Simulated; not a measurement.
## Au2S (model cell, started as antifluorite): a soft mode frozen in

Wanted: the energy along a soft mode of Au2S (model cell, started as antifluorite) and the structure at the end.

Method: DFT PBE, scalar-relativistic, plane waves, PAW.

This is a report of a sequence of runs, with most program output left out.

The structure was built from a prototype and need not be the compound's stable phase.

**1. Starting point**

Symmetry: Fm-3m, No. 225, cubic system. The conventional cell has a = 6.217 Å, b = 6.217 Å, c = 6.217 Å, α = 90.00°, β = 90.00°, γ = 90.00°. S has 8 Au at 2.69 Å nearest. Nearest to Au lie 4 S at 2.69 Å. Farther neighbours and most contacts between anions are not listed.

**2. The dispersion**

The cell comes from relaxations at this level that are not shown. Stability and thermal properties need the whole zone. Linear response on a 4×4×4 q mesh gives force constants as far as a supercell of that size would.

input.yaml

```yaml
crystal:
  lattice:
    - [0.0, 3.1084805263, 3.1084805263]
    - [3.1084805263, 0.0, 3.1084805263]
    - [3.1084805263, 3.1084805263, 0.0]
  atoms:
    - { symbol: S, position: [0.0, 0.0, 0.0] }
    - { symbol: Au, position: [0.25, 0.25, 0.25] }
    - { symbol: Au, position: [0.75, 0.75, 0.75] }
kpoints:
  mp_grid: { grid: [12, 12, 12] }
hamiltonian:
  xc: pbe
scf:
  occupations: { method: methfessel_paxton, width: 0.15 }
output:
  eigenvalues: true
phonons:
  method: dfpt
  qmesh: [4, 4, 4]
  temperatures: { t_max: 1000, t_step: 50 }
  qpath:
    path:
      - [[0.0, 0.0, 0.0], [0.5, 0.0, 0.5], [0.625, 0.25, 0.625]]
      - [[0.375, 0.375, 0.75], [0.0, 0.0, 0.0], [0.5, 0.5, 0.5], [0.5, 0.25, 0.75], [0.5, 0.0, 0.5]]
    npoints: 10
```

Command:

```
> dft run input.yaml --threads 4 --pin off --max-ram 7168MiB --backend cpu --events-out ev --progress --plain --runs-dir out
```

The job ended after 15 min (4 threads of Arm Neoverse V1, shared host; peak memory 4.5 GiB).

Numbers from this step:

* volume per atom: 20.02 Å³
* gap on the k-mesh: 0 eV
* sum-rule residual before enforcement: 3.70e-5 eV/Å²
* lowest frequency on the path: -223.5 cm⁻¹
* point group: m-3m
* highest frequency on the path or at a solved wavevector: 194.9 cm⁻¹
* highest optical mode at the zone centre (no LO-TO term): 24.29 cm⁻¹
* lowest optical zone-centre mode: -223.6 cm⁻¹
* lowest mode on the q mesh (acoustic modes at Γ apart): -223.6 cm⁻¹

Frequencies (cm⁻¹) solved at each irreducible wavevector; negative means imaginary. Frequencies by wavevector, by row:

```csv
q in reciprocal lattice units,star,mode 1,mode 2,mode 3,mode 4,mode 5,mode 6,mode 7,mode 8,mode 9
0 0 0,1,-223.6,-223.6,-223.6,0,0,0,24.3,24.3,24.3
0 0 0.25,8,-153.7,-153.7,-48.4,-21.1,-21.1,33.9,35.1,35.1,112.8
0 0 -0.5,4,-113.1,-113.1,-51,-26.6,-26.6,28.4,28.4,57.9,186.4
0 0.25 0.25,6,-97,-97,-24,-24,-11.2,23.4,59.9,59.9,106.2
0 0.25 -0.5,24,-46.2,-45.2,-25.7,-7,9.3,58.3,85.1,128.9,175.4
0 0.25 -0.25,12,-44.2,-39.7,-25.2,-18.5,-11.2,28.3,53.6,123.4,156.6
0 -0.5 -0.5,3,-52.5,-52.5,-38.3,15.3,15.3,66,116.7,116.7,194.9
0.25 -0.5 -0.25,6,-43.5,-37.5,-21.2,-21.2,25.3,62,151.8,163.1,163.1
```

Interpolated from a 4×4×4 q mesh. The phonon branches at the labelled points (cm⁻¹):

```csv
point,branch 1,branch 2,branch 3,branch 4,branch 5,branch 6,branch 7,branch 8,branch 9
Γ,-224,-224,-224,0,0,0,24,24,24
halfway,-97,-97,-24,-24,-11,23,60,60,106
X,-52,-52,-38,15,15,66,117,117,195
halfway,-49,-44,-40,14,18,64,116,133,191
U,-43,-43,-36,7,22,62,111,160,179
jump to K,-43,-43,-36,7,22,62,111,160,179
halfway,-118,-76,-27,-23,-20,29,41,68,123
Γ,-224,-224,-224,0,0,0,24,24,24
halfway,-154,-154,-48,-21,-21,34,35,35,113
L,-113,-113,-51,-27,-27,28,28,58,186
halfway,-48,-42,-22,-14,19,58,76,111,181
W,-44,-38,-21,-21,25,62,152,163,163
halfway,-44,-41,-39,3,22,64,131,135,187
X,-52,-52,-38,15,15,66,117,117,195
```

Symmetry leaves 8 wavevectors to solve. The lowest mode among them, the acoustic zeros apart, lies at Γ and is imaginary, 223.6i cm⁻¹, so the energy falls along it.

**3. The mode frozen in, largest atomic shift 0 Å**

The mode followed lies at Γ with frequency 223.5i cm⁻¹ and is 3-fold degenerate, the softest among the wavevectors solved. At small amplitude the distorted cell has space group no. 107 by a symmetry search on the positions. The undistorted cell that holds it gives the zero of energy on the same k mesh.

input.yaml, the sections that differ from step 2:

```yaml
output:
  forces: true
  stress: true
  eigenvalues: true
# crystal, kpoints, hamiltonian, scf: as in step 2
# phonons: removed
```

Elapsed: 1.5 s, on 4 threads; peak memory 0.39 GiB; 5.1 s of CPU time.

This step gave:

| Property | Result |
| --- | --- |
| pressure | 0.007328 GPa |
| energy from the undistorted cell | 0 meV/atom |

The run ends at a pressure of 0.01 GPa.

**4. The mode frozen in, largest atomic shift 0.6 Å**

The atoms are moved along the unstable eigenvector, the largest shift by 0.6 Å, with the cell fixed.

input.yaml, the sections that differ from step 3:

```yaml
crystal:
  lattice:
    - [0.0, 3.1084805263, 3.1084805263]
    - [3.1084805263, 0.0, 3.1084805263]
    - [3.1084805263, 3.1084805263, 0.0]
  atoms:
    - { symbol: S, position: [0.0965101751, -0.0965101751, 0.0965101751] }
    - { symbol: Au, position: [0.2421455803, 0.2578544197, 0.2421455803] }
    - { symbol: Au, position: [0.7421455803, 0.7578544197, 0.7421455803] }
# kpoints, hamiltonian, scf, output: as in step 3
```

Wall time 5.5 s (4 threads); peak memory 0.52 GiB.

Numbers from this step:

```yaml
pressure: 6.267 GPa
gap_on_the_k_mesh: 0.6233 eV
energy_from_the_undistorted_cell: -170.2 meV/atom
```

The energy, extrapolated to zero smearing, is -170.21 meV/atom against the undistorted cell.

The run ends at a pressure of 6.27 GPa, with forces up to 0.51 eV/Å.

**5. Energy along the mode, all amplitudes (two of the runs are shown above)**

An imaginary frequency means negative curvature, so the energy should fall and then rise again as anharmonic terms take over.

This step gave:

- depth at the lowest point sampled: 170.2 meV/atom
- largest atomic shift at that point: 0.6 Å

Table of energy from the parent by largest atomic shift:

```csv
largest atomic shift (Å),energy from the parent (meV/atom)
0.000,0
0.040,-1.72
0.080,-6.71
0.140,-19.4
0.220,-43.4
0.320,-80.1
0.450,-129
0.600,-170
```

Displacement at unit largest shift by atom:

```csv
atom,x (Å),y (Å),z (Å),size
S1,0.00,1.00,0.00,1.00
Au2,0.00,-0.08,0.00,0.08
Au3,0.00,-0.08,0.00,0.08
```

The lowest of the steps tried is the last one, at 0.6 Å, 170 meV/atom below the parent; the bottom of the well need not coincide with a step.

**6. Relaxation from the frozen mode**

Starting from the lowest point found, all atoms and the cell are let go, so that strain and other modes of the same symmetry can join in.

Changes to input.yaml since step 4:

```diff
@@ -19 +19,6 @@
   eigenvalues: true
+relax:
+  adjacent_minimum: "off"
+  f_tol: 0.002
+  max_steps: 120
+  cell: { stress_tol: 0.03 }
```

It took 58 s on 4 threads; peak memory 0.63 GiB.

Relaxation path:

```csv
step,energy less that of the first step (eV),largest force component (eV/Å),pressure (GPa),volume (Å³)
1,0.0000,0.5125,6.27,60.07
2,-0.1988,0.3874,-2.08,68.42
3,-0.2128,0.2288,-1.11,67.54
4,-0.2193,0.0143,0.03,66.82
5,-0.2194,0.0027,0.00,67.00
6,-0.2196,0.0080,0.01,67.39
7,-0.2196,0.0012,0.01,67.45
8,-0.2196,0.0003,0.00,67.50
9*,-0.2212,0.0009,0.00,67.50
```

Relaxation steps marked * repeat the geometry before them on a plane-wave basis chosen anew for their cell, so energy and pressure can jump there.

The run keeps the 8 symmetry operations that it works with, so distortions that break them were not tested.

```csv
"conventional cell, symmetrised",before,after,change
a (Å),4.396,4.580,+4.2 %
b (Å),4.396,4.580,+4.2 %
c (Å),6.217,6.435,+3.5 %
volume (Å³/atom),20.02,22.50,+12.4 %
```

The atoms that moved most (Å, as changes of fractional coordinates times the final cell):

```csv
atom,dx,dy,dz,length
S1,0.000,0.193,0.000,0.193
Au3,0.000,-0.096,0.000,0.096
Au2,0.000,-0.096,0.000,0.096
```

Final coordinates:

```xyz
3
Lattice="0.0000 3.2174 3.2389 3.2389 0.0000 3.2389 3.2389 3.2174 0.0000" Properties=species:S:1:pos:R:3 pbc="T T T"
S     0.0000    0.8137    0.0000
Au    1.6194    1.4618    1.6194
Au    4.8583    4.6793    4.8583
```

Numbers from this step:

| Item | Value |
| --- | --- |
| pressure | -0.004720 GPa |
| volume per atom | 22.50 Å³ |
| gap on the k-mesh | 0.8262 eV |

The distorted start has space group I4mm; the relaxation ends in I4mm.

**7. The new phase in its own primitive cell**

The relaxed structure is symmetrised, reduced to its primitive cell and relaxed tightly, as its phonons need.

input.yaml

```yaml
crystal:
  lattice:
    - [-2.2902445295, 2.2902445295, 3.2174374141]
    - [2.2902445295, -2.2902445295, 3.2174374141]
    - [2.2902445295, 2.2902445295, -3.2174374141]
  atoms:
    - { symbol: S, position: [0.8735438615, 0.8735438615, 0.0] }
    - { symbol: Au, position: [0.7728274014, 0.2728274014, 0.5] }
    - { symbol: Au, position: [0.2728274014, 0.7728274014, 0.5] }
kpoints:
  mp_grid: { grid: [8, 8, 8] }
hamiltonian:
  xc: pbe
scf:
  occupations: { method: fixed }
output:
  forces: true
  stress: true
  eigenvalues: true
relax:
  adjacent_minimum: "off"
  f_tol: 0.001
  max_steps: 60
  cell: { stress_tol: 0.01 }
```

It took 24 s on 4 threads; peak memory 0.46 GiB.

Relaxation path:

```csv
step,energy less that of the first step (eV),largest force component (eV/Å),pressure (GPa),volume (Å³)
1,0.0000,0.0038,0.00,67.50
2,0.0000,0.0006,-0.01,67.52
3*,0.0000,0.0006,-0.01,67.52
4,0.0000,0.0006,0.00,67.50
5,0.0000,0.0014,0.01,67.48
6,0.0000,0.0011,0.01,67.47
7,0.0000,0.0000,0.00,67.47
8*,0.0000,0.0000,0.00,67.47
```

Relaxation steps marked * repeat the geometry before them on a plane-wave basis chosen anew for their cell, so energy and pressure can jump there.

The run keeps the 8 symmetry operations that it works with, so distortions that break them were not tested.

```csv
"conventional cell, symmetrised",before,after,change
a (Å),4.580,4.582,+0.0 %
b (Å),4.580,4.582,+0.0 %
c (Å),6.435,6.428,-0.1 %
volume (Å³/atom),22.50,22.49,-0.1 %
```

The relaxed structure:

```cif
data_structure
_symmetry_space_group_name_H-M 'P 1'
_symmetry_Int_Tables_number 1
_cell_length_a 4.5635
_cell_length_b 4.5635
_cell_length_c 4.5635
_cell_angle_alpha 119.736
_cell_angle_beta 119.736
_cell_angle_gamma 90.458
_cell_volume 67.47
loop_
_atom_site_label
_atom_site_type_symbol
_atom_site_fract_x
_atom_site_fract_y
_atom_site_fract_z
_atom_site_occupancy
S1 S 0.87348 0.87348 0.00000 1
Au2 Au 0.77286 0.27286 0.50000 1
Au3 Au 0.27286 0.77286 0.50000 1
```

This step gave:

| Quantity | Value |
| --- | --- |
| pressure | -1.30e-4 GPa |
| gap on the k-mesh | 0.8266 eV |
| volume per atom | 22.49 Å³ |
| direct gap on mesh | 0.8959 eV |

The largest force component left is 0.0053 meV/Å and the pressure is 0.000 GPa, within the tolerances set. The cell now holds 22.49 Å³/atom.

**8. Modes of the new phase, k-mesh 8×8×8, occupations fixed**

A relaxed structure may still be a saddle point, so its zone-centre modes are computed. The response to a homogeneous field gives the Born charges and the dielectric tensor, and its change with displacement the Raman tensors.

input.yaml

```yaml
crystal:
  lattice:
    - [-2.2908501567, 2.2908501567, 3.213979068]
    - [2.2908501567, -2.2908501567, 3.213979068]
    - [2.2908501567, 2.2908501567, -3.213979068]
  atoms:
    - { symbol: S, position: [0.8734756434, 0.8734756434, 0.0] }
    - { symbol: Au, position: [0.7728615105, 0.2728615105, 0.5] }
    - { symbol: Au, position: [0.2728615105, 0.7728615105, 0.5] }
kpoints:
  mp_grid: { grid: [8, 8, 8] }
hamiltonian:
  xc: pbe
scf:
  occupations: { method: fixed }
output:
  eigenvalues: true
phonons:
  method: dfpt
  dielectric: true
  rigid_motions: translations
  raman: true
```

Run time: 26 min. Hardware: 4 threads; peak memory 4.5 GiB.

The run was cut off at the time limit after its SCF cycle had converged; no result of it is taken.

The program's message: “Warning: RAYON_”

**9. What came out**

```json
{"unstable mode of the parent": "q = (0, 0, 0), 224i cm⁻¹", "depth at the lowest point sampled": "170 meV/atom", "largest atomic shift at that point": "0.6 Å", "space group reached (within 0.01 Å)": "I4mm", "energy gained over the parent (first relaxation, on the mesh of the frozen mode)": "244 meV/atom", "volume per atom, phase reached": "22.5 Å³", "gap on the k-mesh, phase reached": "0.827 eV"}
```

In words: Along this mode the structure falls into I4mm, 244 meV/atom below the parent. At the parent's cell the well is 170.2 meV/atom deep on the steps tried, with its lowest point at a shift of 0.6 Å. That is the last step tried, so the steps alone don't bracket the bottom of the well. Relaxing atoms and cell changes the gain by +73.75 meV/atom against the lowest step (energies at zero smearing). The modes of the phase reached were not computed on this path. Of the 3 patterns followed to their end from this parent, this one reaches the lowest energy. Each path keeps the symmetry of its pattern, so a lower phase may lie along a pattern not tried. With no gap, or one that is small against the smearing, the frequencies hang on the k mesh and the smearing, most of all near Kohn anomalies. Spin-orbit coupling is left out, which can matter for the heavy elements here. The starting cell was built on a prototype and not taken from a measurement, so the phase need not exist.

[Logs are printed without paths, hosts, clocks, repeated set-up lines and the standing remarks that a program may print on its own settings, such as how far it seeks lower states.]

[Hosts, paths, dates, database ids (printed as entryN), source tags and the programs' standing remarks are cut or masked in the printed files.]
